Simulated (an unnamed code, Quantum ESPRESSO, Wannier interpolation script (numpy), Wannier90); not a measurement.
## Turning the moments of free-standing square Ti monolayer, spacing 2.603 A

Aim: see how the Hall vector of free-standing square Ti monolayer, spacing 2.603 A follows the direction of the moments.

Main program and level: unnamed code; PBE, plane waves, spinors with spin–orbit coupling; Wannier interpolation.

This is a report of a sequence of runs, with most program output left out.

## Step 1: Starting point

The cell holds 1 atom: 1 Ti. Its edges and angles: a = 2.603 Å, b = 2.603 Å, c = 14.000 Å, α = 90.0°, β = 90.0°, γ = 90.0°. model lattice. Vacuum lies along c.

 

## Step 2: The state with spin–orbit coupling, the unnamed code

Anomalous and spin Hall currents need spin–orbit coupling here, so the states are spinors from the start. The run fixes the density and the energy scale for the windows of the Wannier step. With the coupling on, the direction of the moments lowers the symmetry and decides which components may be finite. A path through the zone is solved too, as a test for the model.

Starting order: parallel moments, majority spin along (0.00, 0.00, 1.00).

input.yaml reads:

```yaml
crystal:
  lattice:
    - [2.603, 0.0, 0.0]
    - [0.0, 2.603, 0.0]
    - [0.0, 0.0, 14.0]
  atoms:
    - { symbol: Ti, position: [0.0, 0.0, 0.5], spin: 1.0, spin_axis: [0.0, 0.0, 1.0] }
kpoints:
  mp_grid: { grid: [8, 8, 1] }
  band_path:
    path: [[0.0, 0.0, 0.0], [0.0, 0.5, 0.0], [0.5, 0.5, 0.0], [0.0, 0.0, 0.0]]
    npoints: 15
scf:
  occupations: { method: fermi_dirac, width: 0.05 }
  n_extra_bands: 16
  max_iter: 120
hamiltonian:
  xc: pbe
  pseudopotentials: { kind: nc_fr }
magnetization:
  noncollinear: true
  spin_orbit: true
basis:
  ecutwfc: 910.0
output:
  write_bands: true
  eigenvalues: true
checkpoint:
  write: ck
```

Started as:

```sh
> dft run input.yaml --threads 2 --pin off --max-ram 6144MiB --backend cpu --events-out ev --progress --plain --runs-dir out
```

The job ended after 33 s (2 threads of Arm Neoverse V2, shared host; peak memory 0.7 GiB).

Numbers from this step:

- Fermi energy: -0.8350 eV
- magnetization: 1.036 μB

The run ends ferromagnetic, in the typed pattern.

The cutoff lies under the one recommended for these potentials, to save time; total energies need not be converged at it.

## Step 3: Overlaps and projections

The dense sums are done on a tight-binding model made from this coarse mesh. The frozen window covers the Fermi energy, where the model has to be best; the outer window reaches high to give the trial orbitals states to project on.

Trial orbitals: Ti 4s, Ti 4p and Ti 3d (18 spinor functions). The windows are counted from the Fermi energy of the run before: outer to 38.0 eV above it, frozen to 3.0 eV.

input.yaml, the sections that differ from step 2:

```yaml
kpoints:
  mp_grid: { grid: [8, 8, 1] }
checkpoint:
  read: ck
  post_process_only: true
output:
  wannier:
    kmesh: [5, 5, 1]
    projections:
      - { species: Ti, l: s, shell: 4 }
      - { species: Ti, l: p, shell: 4 }
      - { species: Ti, l: d, shell: 3 }
    seedname: w
    disentanglement:
      window: [-5.28, 37.16]
      frozen_window: [-5.28, 2.16]
      conv_tol: 1.0e-07
      mix: 0.5
    minimise: true
    conv_tol: 1.0e-05
    max_iter: 1500
    write_tb: true
    ahc: { kmesh: [20, 20, 1], sigma_tolerance_s_per_cm: 25.0 }
# crystal, scf, hamiltonian, magnetization, basis: as in step 2
```

Wall time 98 s (2 threads); peak memory 1 GiB.

This step gave:

| Item | Value |
| --- | --- |
| gauge-invariant spread | 17.54 Å² |
| total spread | 21.85 Å² |
| line searches of the spread | 44 |
| subspace iterations | 68 |
| mean miss of frozen states between mesh points | 0.01801 eV |

The run warns that some states missed the solver's threshold; the test on the path below shows whether that reached the model.

## Step 4: Berry-phase sums

The Berry curvature peaks sharply where spin–orbit coupling splits states near the Fermi energy, so the sum is repeated on finer meshes, and a temperature smooths the occupation step.

A script picks the subspace from the projections, lowers the spread by a short descent, and takes spin and orbital operators from the orthonormalised projections. Pairs of states closer than 0.02 eV are damped in the spin and orbital sums (the key broadening serves the optics alone). Meshes are rounded to multiples of the Wannier mesh, and the results are averaged over the point group, which imposes its zeros and equalities. The tops of the windows are set anew from the energies on the Wannier mesh. The cell holds 14.0 Å along the normal, vacuum included. Logs give S/cm of that cell; tables and results give the sheet's conductance, and components with a current or field along the normal have no meaning. The axis is that of the majority spin, which the programs print as a positive magnetization.

berry.in reads:

```
seed = w
model = projections
fermi_energy = -0.83502
temperature = 300
threads = 2
electrons = 4
moments = -0.000 0.000 0.595
meshes = 65 65 1  135 135 1  200 200 1
reduce_mesh = true
outer_window = -5.28 37.11
frozen_window = -5.28 2.16
subspace_iterations = 15
spread_steps = 150
start = atomic
broadening = 0.2
plane = -0.5 -0.5 -0.0  1 0 0  0 1 0
plane_points = 61
node_window = 0.2
node_mesh = 14
tight_binding_limit = true
bands_file = bands.tsv
path = 0 0 0  0 0.5 0  0.5 0.5 0  0 0 0
check_window = 1.5
```

Started as:

```sh
> python berry.py berry.in
```

Elapsed: 7 s, on 2 threads; peak memory 0.22 GiB; 11 s of CPU time.

Counting electrons on the dense mesh moves the Fermi energy by -47 meV from the typed one; the mesh and smearing of the self-consistent run and the miss of the model all enter. All sums of the script use the moved value.

The model follows the run's bands within 1.5 eV of the Fermi energy to 34 meV r.m.s. and 119 meV at worst, inside the 50 and 400 meV that were set as limits.

On the meshes from coarse to fine the Hall conductance at 300 K reads 0.100, 0.104 and 0.099 e²/h. The value is small, and the last step changes it by about 0.005.

On the meshes from coarse to fine the spin Hall component z:xy at 300 K reads -0.047, -0.047 and -0.047 (hbar/e) e²/h. The value is small.

T = 300 K, mesh [200, 200, 1]. Table of anomalous Hall conductivity, xy by shift of the Fermi energy, zero at the neutral filling:

shift of the Fermi energy (eV), anomalous Hall conductivity, xy (e²/h) and a bar from the least value:
```
    -1.50      0.000 #############
    -1.40      0.000 #############
    -1.30     -0.003 #############
    -1.20     -0.060 ###########
    -1.10     -0.046 ###########
    -1.00     -0.026 ############
    -0.90     -0.050 ###########
    -0.80     -0.095 ##########
    -0.65      0.005 #############
    -0.55      0.019 ##############
    -0.45      0.054 ###############
    -0.35      0.149 ###################
    -0.25      0.343 ##########################
    -0.15      0.438 ##############################
    -0.05      0.157 ###################
     0.00      0.099 #################
     0.05      0.057 ###############
     0.15     -0.008 #############
     0.25     -0.139 ########
     0.35     -0.033 ############
     0.45     -0.011 #############
     0.55     -0.065 ###########
     0.65     -0.343 
     0.80     -0.236 ####
     0.90     -0.106 #########
     1.00      0.009 ##############
     1.10      0.168 ####################
     1.20      0.221 ######################
     1.30      0.211 #####################
     1.40      0.280 ########################
     1.50      0.367 ###########################
```

T = 300 K, mesh [200, 200, 1]. The spin Hall conductivity, z:xy by shift of the Fermi energy, zero at the neutral filling:

shift of the Fermi energy (eV), spin Hall conductivity, z:xy ((hbar/e) e²/h) and a bar from the least value:
```
    -1.50      0.001 #########################
    -1.35      0.001 #########################
    -1.20     -0.005 ########################
    -1.05     -0.006 ########################
    -0.95     -0.006 ########################
    -0.80      0.000 #########################
    -0.65     -0.008 ########################
    -0.50     -0.016 #######################
    -0.35     -0.039 #####################
    -0.20     -0.258 
    -0.05     -0.065 ###################
     0.00     -0.047 ####################
     0.05     -0.039 #####################
     0.20     -0.062 ###################
     0.35     -0.050 ####################
     0.50     -0.041 #####################
     0.65     -0.159 ##########
     0.80     -0.030 ######################
     0.95     -0.022 #######################
     1.05     -0.020 #######################
     1.20      0.053 ##############################
     1.35      0.007 ##########################
     1.50     -0.038 #####################
```

## Step 5: The state with spin–orbit coupling, the unnamed code

The moments are set along another axis, and the chain is run anew.

Starting order: parallel moments, majority spin along (1.00, 0.00, 0.00).

input.yaml, the sections that differ from step 3:

```yaml
crystal:
  lattice:
    - [2.603, 0.0, 0.0]
    - [0.0, 2.603, 0.0]
    - [0.0, 0.0, 14.0]
  atoms:
    - { symbol: Ti, position: [0.0, 0.0, 0.5], spin: 1.0, spin_axis: [1.0, 0.0, 0.0] }
kpoints:
  mp_grid: { grid: [8, 8, 1] }
  band_path:
    path: [[0.0, 0.0, 0.0], [0.0, 0.5, 0.0], [0.5, 0.5, 0.0], [0.0, 0.0, 0.0]]
    npoints: 15
output:
  write_bands: true
  eigenvalues: true
checkpoint:
  write: ck
# scf, hamiltonian, magnetization, basis: as in step 3
```

Started as:

```sh
> dft run input.yaml --threads 2 --pin off --max-ram 6144MiB --backend cpu --events-out ev --progress --plain --runs-dir out
```

It took 46 s on 2 threads; peak memory 0.77 GiB.

This step gave:

```
Fermi energy  : -0.8349 eV
magnetization : 1.036 μB
```

The run ends ferromagnetic, in the typed pattern.

## Step 6: Overlaps and projections

The Wannier step is made anew for this run.

Trial orbitals: Ti 4s, Ti 4p and Ti 3d (18 spinor functions). The windows are counted from the Fermi energy of the run before: outer to 38.0 eV above it, frozen to 3.0 eV.

input.yaml, the sections that differ from step 5:

```yaml
kpoints:
  mp_grid: { grid: [8, 8, 1] }
checkpoint:
  read: ck
  post_process_only: true
output:
  wannier:
    kmesh: [5, 5, 1]
    projections:
      - { species: Ti, l: s, shell: 4 }
      - { species: Ti, l: p, shell: 4 }
      - { species: Ti, l: d, shell: 3 }
    seedname: w
    disentanglement: { window: [-5.28, 37.17], frozen_window: [-5.28, 2.17] }
# crystal, scf, hamiltonian, magnetization, basis: as in step 5
```

The job ended after 2 min (2 threads; peak memory 1.1 GiB).

The run warns that some states missed the solver's threshold; the test on the path below shows whether that reached the model.

The run wrote the overlaps, projections and energies for the next step.

## Step 7: Interpolation on dense meshes

The script again builds its own model from the overlaps and sums it.

berry.in reads:

```
seed = w
model = projections
fermi_energy = -0.83495
temperature = 300
threads = 2
electrons = 4
moments = 0.596 -0.000 0.000
meshes = 65 65 1  135 135 1  200 200 1
reduce_mesh = true
outer_window = -5.28 37.11
frozen_window = -5.28 2.17
subspace_iterations = 15
spread_steps = 150
start = atomic
l_leaves_out = 2  # p shells of the metals
broadening = 0.2
plane = -0.5 -0.5 -0.0  1 0 0  0 1 0
plane_points = 61
node_window = 0.2
node_mesh = 14
tight_binding_limit = true
bands_file = bands.tsv
path = 0 0 0  0 0.5 0  0.5 0.5 0  0 0 0
check_window = 1.5
```

Started as:

```sh
> python berry.py berry.in
```

It took 9.5 s on 2 threads; peak memory 0.22 GiB.

Counting electrons on the dense mesh moves the Fermi energy by -46 meV from the typed one; the mesh and smearing of the self-consistent run and the miss of the model all enter. All sums of the script use the moved value.

The model follows the run's bands within 1.5 eV of the Fermi energy to 34 meV r.m.s. and 123 meV at worst, inside the 50 and 400 meV that were set as limits.

The magnetic point group allows no Hall current in the plane, so the Hall and Nernst sums vanish at every filling.

## Step 8: Side by side

```
                          run  Hall conductance, xy (e²/h)  miss along the path near the Fermi energy, r.m.s. (eV)  core-minutes
spin along (0.00, 0.00, 1.00)                        0.099                                                  0.0337           4.6
spin along (1.00, 0.00, 0.00)                            0                                                  0.0341           5.8
```

## Step 9: Summary of results

```
Hall conductance, xy, spin along (0.00, 0.00, 1.00) : 0.099 e²/h
Hall conductance, xy, spin along (1.00, 0.00, 0.00) : 0 e²/h
```

In words: The sheet's Hall conductance is 0.099 e²/h with the spin along the normal and 0 e²/h with it in the plane, where the symmetry of this direction forbids it at every filling. In doubt for spin along (0.00, 0.00, 1.00): the spin Hall value (on the coarsest mesh the averaging over the point group removed a part that isn't small against it). The key l_leaves_out is set in some of the runs alone, so the orbital Hall values in their logs rest on different operators. Some of the Wannier steps also ran the program's own minimisation, which adds to their cost and isn't used in the sums. The free energies of the axes agree within 0.05 meV a cell, too close to name an easy axis. Only the intrinsic part is computed; wherever there are carriers, scattering adds side-jump and skew parts of either sign. The typed magnetic state was kept; it was not shown to be the lowest, and a real sample may order otherwise. The atoms were not relaxed.

[Logs and program files are shortened in this print: banners, set-up blocks, solver, clock and traceback lines can be left out without a mark of their own.]

[Logs are printed without paths, hosts, clocks, repeated set-up lines and the standing remarks that a program may print on its own settings, such as how far it seeks lower states.]

[Hosts, paths, dates, database ids (printed as entryN), source tags and the programs' standing remarks are cut or masked in the printed files.]

[Where a cell is said to come from a database of computed structures, the database is the Materials Project.]

[Lattice constants of own cells that a recipe calls measured were typed without a cited source.]

[This study's Quantum ESPRESSO runs used version 7.5.]
